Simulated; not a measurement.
# Photoemission of amorphous ZnInGaO4, part 7 of 7

How wide do site differences make the core lines of amorphous ZnInGaO4? Spin–orbit coupling is left out of the bands throughout.

DFT, PBE, plane-wave PAW, scalar-relativistic; PAW set soft_1.

So far, gap on the k-mesh (eV): step 7 (valence states) 0.469.

**8. Z+1 stand-in on atom 1**

System of this step: Zn4In3Ga4SnO16. The cell holds 28 atoms: 1 Sn, 3 In, 4 Ga, 4 Zn and 16 O. Cell: a = 7.111 Å, b = 7.111 Å, c = 7.111 Å, α = 90.0°, β = 90.0°, γ = 90.0°.

An atom with a screened core hole acts much like the next element, so total energies with that element on different sites give core-level shifts.

File input.yaml:

```yaml
crystal:
  lattice:
    - [7.1105308875, 0.0, 0.0]
    - [0.0, 7.1105308875, 0.0]
    - [0.0, 0.0, 7.1105308875]
  atoms:
    - { symbol: Sn, position: [0.2594188147, 1.1087402791, 0.0702448623] }
    - { symbol: In, position: [0.7922041883, 0.9463464627, 0.3340111708] }
    - { symbol: In, position: [0.4963144849, 0.6743583591, 0.0160778552] }
    - { symbol: In, position: [0.2000423547, 0.4299310692, 0.6920450306] }
    - { symbol: Ga, position: [0.4918452897, 0.3090141885, 0.3647984598] }
    - { symbol: Ga, position: [0.6958338858, 0.5014094865, 0.6917649663] }
    - { symbol: Ga, position: [0.0570657538, 0.7335379437, 0.0753614522] }
    - { symbol: Ga, position: [0.3841989639, 0.7631250316, 0.4311510717] }
    - { symbol: Zn, position: [0.9468382651, 0.417457225, 0.3316963528] }
    - { symbol: Zn, position: [0.5773269603, 1.0088201572, -0.293063156] }
    - { symbol: Zn, position: [1.0854706462, 0.9400084661, 0.6851632393] }
    - { symbol: Zn, position: [0.7562536674, 1.1935437444, 0.9970942446] }
    - { symbol: O, position: [1.1765739146, 0.7116386166, 0.570854094] }
    - { symbol: O, position: [0.2281570965, 1.288111543, 0.2987126493] }
    - { symbol: O, position: [1.2751108325, 0.8338141444, 0.1849013749] }
    - { symbol: O, position: [0.7377098258, 0.2412272601, 0.2752162118] }
    - { symbol: O, position: [0.2202124366, 0.1457426394, -0.2145525669] }
    - { symbol: O, position: [0.8406328589, 0.9885526119, 0.6151967036] }
    - { symbol: O, position: [0.9196112637, 0.4171824413, 0.6008946797] }
    - { symbol: O, position: [0.4933589559, 0.3404855324, 0.6233487635] }
    - { symbol: O, position: [0.7070826972, 0.4556328149, 0.9469749324] }
    - { symbol: O, position: [0.5460103062, 0.0059007777, -0.0155691293] }
    - { symbol: O, position: [0.5152542567, 0.5748659666, 0.3040252343] }
    - { symbol: O, position: [1.2061882581, 0.556482291, -0.0439777406] }
    - { symbol: O, position: [1.5459428095, 0.7165501039, -0.2881064299] }
    - { symbol: O, position: [0.8809472983, 0.6712728459, 1.2468374855] }
    - { symbol: O, position: [0.9594057442, 0.9929612329, 0.0536888649] }
    - { symbol: O, position: [0.504349213, 0.9964972035, 0.4309477751] }
kpoints:
  mp_grid: { grid: [2, 2, 2] }
scf:
  occupations: { method: fermi_dirac, width: 0.03 }
  n_extra_bands: 24
hamiltonian:
  xc: pbe
  pseudopotentials: { kind: paw, paw: { folder: soft_1 } }
output:
  forces: true
  stress: true
```

The run is started by

```bash
dft run input.yaml --threads 8 --pin off --max-ram 23552MiB --backend cpu --events-out ev --progress --plain --runs-dir out
```

Numbers of over 12 decimals in the logs are rounded to 6 here.

The log of the run:

```text
[...]
Crystal: 28 atoms, lattice volume = 359.506 Å³
Basis set: ecut = 420 eV, 7075 PW (Γ), exchange–correlation on 96×96×96 points (8 copies of the dense FFT grid, shifted against one another)
Bands: 149, of which v1, the nominal top of the filled ones, is band 125 counted from 1 (124 counted from 0)
Symmetry: 1 space group operations
[...]
k-points: 8
[...]
SCF iter   1: F=—  HF=-60309.383209 eV  |F-HF|=—  |Δ(HF+E_count)|=         —  Δρ=9.25e-2  dr2=1.87e1  ethr=3.10e-3  ⟨swp⟩=6.0  Hψ=4598  notcnv=0
[...]
SCF iter  14: F=-60303.715017 eV  HF=-60303.715017 eV  |F-HF|=4.72e-8  |Δ(HF+E_count)|=   9.45e-8  Δρ=4.87e-6  dr2=7.09e-8  ethr=4.02e-11  ⟨swp⟩=4.1  Hψ=3764  notcnv=0
SCF 1 converged in 14 iterations: F = -60303.715017 eV  dr2 = 7.09e-8
[...]
SCF converged after 14 iterations
Free energy (F): -60303.715017 eV
[...]
Internal energy: -60303.714019 eV  (E = F + TS)
E sigma→0 (E₀):  -60303.714518 eV
Entropy (-TS):   -0.000998 eV (-0.036 meV/atom)
Fermi energy:    9.188911 eV
[...]
--- Forces (eV/Å), atoms counted from 1 ---
  atom   1  Sn     0.07858464    -0.16779031    -0.06537226
  atom   2  In    -0.10059138    -0.03986943     0.21491294
  atom   3  In     0.22122198    -0.36476893    -0.13767900
  atom   4  In    -0.04165036     0.30900205    -0.12991945
  atom   5  Ga     0.32269519     0.01769871    -0.02879879
  atom   6  Ga     0.03860068     0.01011018     0.01187826
  atom   7  Ga    -0.32656723    -0.45459483    -0.18892771
  atom   8  Ga     0.18101968    -0.13797266     0.37766935
  atom   9  Zn    -0.07836076     0.01121069     0.02974991
  atom  10  Zn     0.10348161    -0.02532210    -0.21984828
  atom  11  Zn    -0.14349202    -0.25942279    -0.15019690
  atom  12  Zn    -0.03436752     0.29206787     0.03678713
  atom  13  O      0.01962873     0.07518676    -0.04932869
  atom  14  O     -0.35853897    -0.20229993    -0.10845582
  atom  15  O     -0.07156833     0.73270454    -0.25138516
  atom  16  O      0.07040771    -0.08124448    -0.06389191
  atom  17  O      0.05307067    -0.18531834     0.49655633
  atom  18  O      0.03385888     0.03148660     0.07406750
  atom  19  O     -0.02425166    -0.02723366     0.04370736
  atom  20  O     -0.01995218    -0.09973542     0.01638677
  atom  21  O      0.01143407    -0.01956422     0.01957416
  atom  22  O     -0.38494325    -0.01336588     0.17782567
  atom  23  O     -0.10718172     0.10068940    -0.02720676
  atom  24  O      0.04587146     0.03710064     0.08173015
  atom  25  O     -0.03318439     0.08778663    -0.01278695
  atom  26  O      0.05009355     0.12960059    -0.05351371
  atom  27  O      0.57846259     0.26198620    -0.06799259
  atom  28  O     -0.08379413    -0.01816106    -0.02557584
  max |Σ_I F_I| component: 3.43e-5 eV/Å
--- Stress (GPa, compression-positive) ---
        3.227967       5.672840       2.074651
        5.672840       1.721804       0.320694
        2.074651       0.320694       8.752106
  P = ⅓ Tr σ = 4.5673 GPa (45.673 kbar)
```

The job ended after 4.2 s (8 threads of Arm Neoverse V2, shared host; peak memory 2.1 GiB; 32 s of CPU time).

This run has no spin polarisation although its electron count is odd.

Numbers from this step:

| Item | Value |
| --- | --- |
| free energy | -60303.7150 eV |
| energy at zero smearing | -60303.7145 eV |
| smearing term TS | 9.98e-4 eV |
| Fermi energy | 9.189 eV |
| pressure | 4.567 GPa |

Forces of up to 0.78 eV/Å remain, so this geometry is not at rest at this level.

**9. Z+1 stand-in on atom 2**

System of this step: Zn4In3Ga4SnO16. The cell holds 28 atoms: 3 In, 1 Sn, 4 Ga, 4 Zn and 16 O. Cell: a = 7.111 Å, b = 7.111 Å, c = 7.111 Å, α = 90.0°, β = 90.0°, γ = 90.0°.

The same swap on atom 2.

Edit input.yaml of step 8 so:

```diff
@@ -6,4 +6,4 @@
   atoms:
-    - { symbol: Sn, position: [0.2594188147, 1.1087402791, 0.0702448623] }
-    - { symbol: In, position: [0.7922041883, 0.9463464627, 0.3340111708] }
+    - { symbol: In, position: [0.2594188147, 1.1087402791, 0.0702448623] }
+    - { symbol: Sn, position: [0.7922041883, 0.9463464627, 0.3340111708] }
     - { symbol: In, position: [0.4963144849, 0.6743583591, 0.0160778552] }
```

The log of the run:

```text
[...]
Crystal: 28 atoms, lattice volume = 359.506 Å³
Basis set: ecut = 420 eV, 7075 PW (Γ), exchange–correlation on 96×96×96 points (8 copies of the dense FFT grid, shifted against one another)
Bands: 149, of which v1, the nominal top of the filled ones, is band 125 counted from 1 (124 counted from 0)
Symmetry: 1 space group operations
[...]
k-points: 8
[...]
atom  25  O      0.04286664     0.13072617    -0.14609344
  atom  26  O     -0.12077456    -0.10568445     0.16881000
  atom  27  O     -0.11326177     0.02258344     0.00422233
  atom  28  O      0.48390898     0.08121204    -0.12032606
  max |Σ_I F_I| component: 1.98e-5 eV/Å
--- Stress (GPa, compression-positive) ---
        3.666699       5.706127       1.845448
        5.706127       1.894520      -0.041187
        1.845448      -0.041187       8.635402
  P = ⅓ Tr σ = 4.7322 GPa (47.322 kbar)
[key lines of the parts left out:]
SCF converged after 14 iterations
Free energy (F): -60303.641179 eV
Fermi energy:    9.177390 eV
```

It took 4.2 s on 8 threads; peak memory 2.1 GiB; 32 s of CPU time.

Numbers from this step:

```
free energy             : -60303.6412 eV
energy at zero smearing : -60303.6386 eV
smearing term TS        : 0.005251 eV
Fermi energy            : 9.177 eV
pressure                : 4.732 GPa
```

The run ends at a pressure of 4.73 GPa, with forces up to 0.74 eV/Å.

**10. Z+1 stand-in on atom 5**

A single point: the atoms stay put, and the electrons are solved self-consistently.

System of this step: Zn4In4Ga3GeO16. The cell holds 28 atoms: 4 In, 1 Ge, 3 Ga, 4 Zn and 16 O. Its edges and angles: a = 7.111 Å, b = 7.111 Å, c = 7.111 Å, α = 90.0°, β = 90.0°, γ = 90.0°.

The same swap on atom 5.

Edit input.yaml of step 9 so:

```diff
@@ -7,6 +7,6 @@
     - { symbol: In, position: [0.2594188147, 1.1087402791, 0.0702448623] }
-    - { symbol: Sn, position: [0.7922041883, 0.9463464627, 0.3340111708] }
+    - { symbol: In, position: [0.7922041883, 0.9463464627, 0.3340111708] }
     - { symbol: In, position: [0.4963144849, 0.6743583591, 0.0160778552] }
     - { symbol: In, position: [0.2000423547, 0.4299310692, 0.6920450306] }
-    - { symbol: Ga, position: [0.4918452897, 0.3090141885, 0.3647984598] }
+    - { symbol: Ge, position: [0.4918452897, 0.3090141885, 0.3647984598] }
     - { symbol: Ga, position: [0.6958338858, 0.5014094865, 0.6917649663] }
```

The log of the run:

```text
[...]
Crystal: 28 atoms, lattice volume = 359.506 Å³
Basis set: ecut = 420 eV, 7075 PW (Γ), exchange–correlation on 96×96×96 points (8 copies of the dense FFT grid, shifted against one another)
Bands: 149, of which v1, the nominal top of the filled ones, is band 125 counted from 1 (124 counted from 0)
Symmetry: 1 space group operations
[...]
k-points: 8
[...]
atom  25  O     -0.02173668    -0.14304053    -0.24843098
  atom  26  O     -0.11810556    -0.06238859     0.04851918
  atom  27  O     -0.01127041     0.05806931     0.04922739
  atom  28  O      0.06209167     0.34086650     0.08568145
  max |Σ_I F_I| component: 1.16e-4 eV/Å
--- Stress (GPa, compression-positive) ---
        3.867509       5.557619       1.818472
        5.557619       1.648687       0.338146
        1.818471       0.338147       8.629725
  P = ⅓ Tr σ = 4.7153 GPa (47.153 kbar)
[key lines of the parts left out:]
SCF converged after 12 iterations
Free energy (F): -60388.600748 eV
Fermi energy:    9.333013 eV
```

Run time: 4.2 s. Hardware: 8 threads; peak memory 2.1 GiB; 31 s of CPU time.

Numbers from this step:

| Item | Value |
| --- | --- |
| free energy | -60388.6007 eV |
| energy at zero smearing | -60388.5976 eV |
| smearing term TS | 0.006361 eV |
| Fermi energy | 9.333 eV |
| pressure | 4.715 GPa |

The run ends at a pressure of 4.72 GPa, with forces up to 1.2 eV/Å.

**11. Z+1 stand-in on atom 6**

System of this step: Zn4In4Ga3GeO16. The cell holds 28 atoms: 4 In, 3 Ga, 1 Ge, 4 Zn and 16 O. Cell: a = 7.111 Å, b = 7.111 Å, c = 7.111 Å, α = 90.0°, β = 90.0°, γ = 90.0°.

The same swap on atom 6.

Edit input.yaml of step 10 so:

```diff
@@ -10,4 +10,4 @@
     - { symbol: In, position: [0.2000423547, 0.4299310692, 0.6920450306] }
-    - { symbol: Ge, position: [0.4918452897, 0.3090141885, 0.3647984598] }
-    - { symbol: Ga, position: [0.6958338858, 0.5014094865, 0.6917649663] }
+    - { symbol: Ga, position: [0.4918452897, 0.3090141885, 0.3647984598] }
+    - { symbol: Ge, position: [0.6958338858, 0.5014094865, 0.6917649663] }
     - { symbol: Ga, position: [0.0570657538, 0.7335379437, 0.0753614522] }
```

The log of the run:

```text
[...]
Crystal: 28 atoms, lattice volume = 359.506 Å³
Basis set: ecut = 420 eV, 7075 PW (Γ), exchange–correlation on 96×96×96 points (8 copies of the dense FFT grid, shifted against one another)
Bands: 149, of which v1, the nominal top of the filled ones, is band 125 counted from 1 (124 counted from 0)
Symmetry: 1 space group operations
[...]
k-points: 8
[...]
atom  25  O      0.68395359    -1.11638023    -0.22979388
  atom  26  O     -0.07967783    -0.19331527     0.06442097
  atom  27  O     -0.05163722     0.05864873    -0.02748971
  atom  28  O      0.00705376     0.02453587     0.25536295
  max |Σ_I F_I| component: 3.84e-5 eV/Å
--- Stress (GPa, compression-positive) ---
        3.316780       5.279166       1.910332
        5.279166       1.747520       0.123701
        1.910332       0.123701       9.037900
  P = ⅓ Tr σ = 4.7007 GPa (47.007 kbar)
[key lines of the parts left out:]
SCF converged after 13 iterations
Free energy (F): -60388.771257 eV
Fermi energy:    9.477012 eV
```

It took 4.4 s on 8 threads; peak memory 2.1 GiB.

Numbers from this step:

```yaml
free_energy: -60388.7713 eV
energy_at_zero_smearing: -60388.7637 eV
smearing_term_ts: 0.01513 eV
fermi_energy: 9.477 eV
pressure: 4.701 GPa
```

The run ends at a pressure of 4.70 GPa, with forces up to 1.6 eV/Å.

**12. Z+1 stand-in on atom 9**

System of this step: Zn3In4Ga5O16. The cell holds 28 atoms: 4 In, 5 Ga, 3 Zn and 16 O. Its edges and angles: a = 7.111 Å, b = 7.111 Å, c = 7.111 Å, α = 90.0°, β = 90.0°, γ = 90.0°.

The same swap on atom 9.

Edit input.yaml of step 11 so:

```diff
@@ -11,6 +11,6 @@
     - { symbol: Ga, position: [0.4918452897, 0.3090141885, 0.3647984598] }
-    - { symbol: Ge, position: [0.6958338858, 0.5014094865, 0.6917649663] }
+    - { symbol: Ga, position: [0.6958338858, 0.5014094865, 0.6917649663] }
     - { symbol: Ga, position: [0.0570657538, 0.7335379437, 0.0753614522] }
     - { symbol: Ga, position: [0.3841989639, 0.7631250316, 0.4311510717] }
-    - { symbol: Zn, position: [0.9468382651, 0.417457225, 0.3316963528] }
+    - { symbol: Ga, position: [0.9468382651, 0.417457225, 0.3316963528] }
     - { symbol: Zn, position: [0.5773269603, 1.0088201572, -0.293063156] }
```

The log of the run:

```text
[...]
Crystal: 28 atoms, lattice volume = 359.506 Å³
Basis set: ecut = 420 eV, 7075 PW (Γ), exchange–correlation on 96×96×96 points (8 copies of the dense FFT grid, shifted against one another)
Bands: 149, of which v1, the nominal top of the filled ones, is band 125 counted from 1 (124 counted from 0)
Symmetry: 1 space group operations
[...]
k-points: 8
[...]
atom  25  O      0.06009168    -0.06004880    -0.10081670
  atom  26  O      0.03661267    -1.09192097     0.47587422
  atom  27  O     -0.10908999    -0.16594487     0.13280775
  atom  28  O      0.08451477     0.07484845     0.00444991
  max |Σ_I F_I| component: 1.85e-5 eV/Å
--- Stress (GPa, compression-positive) ---
        4.103059       5.216560       1.742378
        5.216560       1.341092       0.508782
        1.742378       0.508782       8.498920
  P = ⅓ Tr σ = 4.6477 GPa (46.477 kbar)
[key lines of the parts left out:]
SCF converged after 14 iterations
Free energy (F): -60341.849052 eV
Fermi energy:    9.372911 eV
```

The job ended after 4.2 s (8 threads; peak memory 2.1 GiB).

This step gave:

```yaml
free_energy: -60341.8491 eV
energy_at_zero_smearing: -60341.8469 eV
smearing_term_ts: 0.004229 eV
fermi_energy: 9.373 eV
pressure: 4.648 GPa
```

The run ends at a pressure of 4.65 GPa, with forces up to 1.2 eV/Å.

**13. Z+1 stand-in on atom 10**

System of this step: Zn3In4Ga5O16. The cell holds 28 atoms: 4 In, 5 Ga, 3 Zn and 16 O. Cell: a = 7.111 Å, b = 7.111 Å, c = 7.111 Å, α = 90.0°, β = 90.0°, γ = 90.0°.

The same swap on atom 10.

Edit input.yaml of step 12 so:

```diff
@@ -14,4 +14,4 @@
     - { symbol: Ga, position: [0.3841989639, 0.7631250316, 0.4311510717] }
-    - { symbol: Ga, position: [0.9468382651, 0.417457225, 0.3316963528] }
-    - { symbol: Zn, position: [0.5773269603, 1.0088201572, -0.293063156] }
+    - { symbol: Zn, position: [0.9468382651, 0.417457225, 0.3316963528] }
+    - { symbol: Ga, position: [0.5773269603, 1.0088201572, -0.293063156] }
     - { symbol: Zn, position: [1.0854706462, 0.9400084661, 0.6851632393] }
```

The log of the run:

```text
[...]
Crystal: 28 atoms, lattice volume = 359.506 Å³
Basis set: ecut = 420 eV, 7075 PW (Γ), exchange–correlation on 96×96×96 points (8 copies of the dense FFT grid, shifted against one another)
Bands: 149, of which v1, the nominal top of the filled ones, is band 125 counted from 1 (124 counted from 0)
Symmetry: 1 space group operations
[...]
k-points: 8
[...]
atom  25  O     -0.03873947     1.19805803    -0.25824431
  atom  26  O     -0.06017374    -0.02154300     0.11318276
  atom  27  O     -0.04502921     0.07191974    -0.12917665
  atom  28  O      0.09474152     0.16614527     1.13255970
  max |Σ_I F_I| component: 3.85e-5 eV/Å
--- Stress (GPa, compression-positive) ---
        3.499429       5.927079       2.234643
        5.927080       1.761651       0.026288
        2.234644       0.026288       8.924028
  P = ⅓ Tr σ = 4.7284 GPa (47.284 kbar)
[key lines of the parts left out:]
SCF converged after 11 iterations
Free energy (F): -60341.944635 eV
Fermi energy:    9.547741 eV
```

Run time: 3.6 s. Hardware: 8 threads; peak memory 2.1 GiB.

Numbers from this step:

```
free energy             : -60341.9446 eV
energy at zero smearing : -60341.9409 eV
smearing term TS        : 0.007458 eV
Fermi energy            : 9.548 eV
pressure                : 4.728 GPa
```

The run ends at a pressure of 4.73 GPa, with forces up to 1.5 eV/Å.

**14. Shifts from the Z+1 runs**

An atom with a screened core hole acts like the next element, so the difference of two such total energies is the shift between the two sites; positive is more bound. Shifts count from the last listed atom of each element.

```csv
atom,region,replaced by,shell meant,free energy (eV),shift (eV)
In1,-,Sn,3d,-60303.715,-0.07
In2,-,Sn,3d,-60303.641,+0.00
Ga5,-,Ge,2p,-60388.601,+0.17
Ga6,-,Ge,2p,-60388.771,+0.00
Zn9,-,Ga,2p,-60341.849,+0.10
Zn10,-,Ga,2p,-60341.945,+0.00
```

The stand-in's nearest image is 7.1 Å away. The method gives no absolute levels and the same shift for every shell of an atom.

**15. Outcome**

| Item | Value |
| --- | --- |
| strongest listed peak within 13 eV of the zero, at 1486.7 eV | 12.9 eV binding, mostly In 4d |
| strongest listed peak within 13 eV of the zero, at 21.2 eV | 0.9 eV binding, mostly O 2p |
| Zn 3d centre of the filled part | -4.67 eV (10.0 states an atom) |
| spread of the In level over the listed sites | 0.07 eV |
| spread of the Ga level over the listed sites | 0.17 eV |
| spread of the Zn level over the listed sites | 0.10 eV |

In words: Over the listed sites the core levels spread as follows: In 0.07 eV, Ga 0.17 eV and Zn 0.10 eV. Among the sites run, the most bound Ga 2p level is that of Ga5, bonded to 5 O; the least bound, 0.17 eV shallower, that of Ga6, bonded to 4 O. That is the order that electronegative neighbours give as a rule, though screening of the hole enters too. At 21.2 eV the valence spectrum has its highest listed peaks within 10.8 eV at 0.9 eV (O 2p) and 5.2 eV (O 2p). At 1486.7 eV the valence spectrum has its highest listed peak within 13 eV at 12.9 eV (In 4d). The shell named is the one with most of the intensity, cross sections included, not always the one with most states there. In the main run, from 1486.7 eV towards hard X-rays the O 2s share grows by 9 points, as its cross section falls more slowly with photon energy than those of the shells it gains on. Semilocal functionals put filled localised shells such as Ga 3d too near the top of the filled states. The spectra rest on a 2×2×2 mesh, so closely spaced maxima can be ripples of the mesh. Spin–orbit coupling is left out, which matters for the heavy atoms here. The dynamics last under a picosecond in a cell of a few dozen atoms, so the model holds more coordination defects than a real glass, and only a few sites got holes.

[Logs are printed without paths, hosts, clocks, repeated set-up lines and the standing remarks that a program may print on its own settings, such as how far it seeks lower states.]

[Hosts, paths, dates, database ids (printed as entryN), source tags and the programs' standing remarks are cut or masked in the printed files.]

[Maps of the electrostatic potential energy from the program leave out the sawtooth potential of an applied field or a dipole correction, so their vacuum need not be flat; work functions include it.]
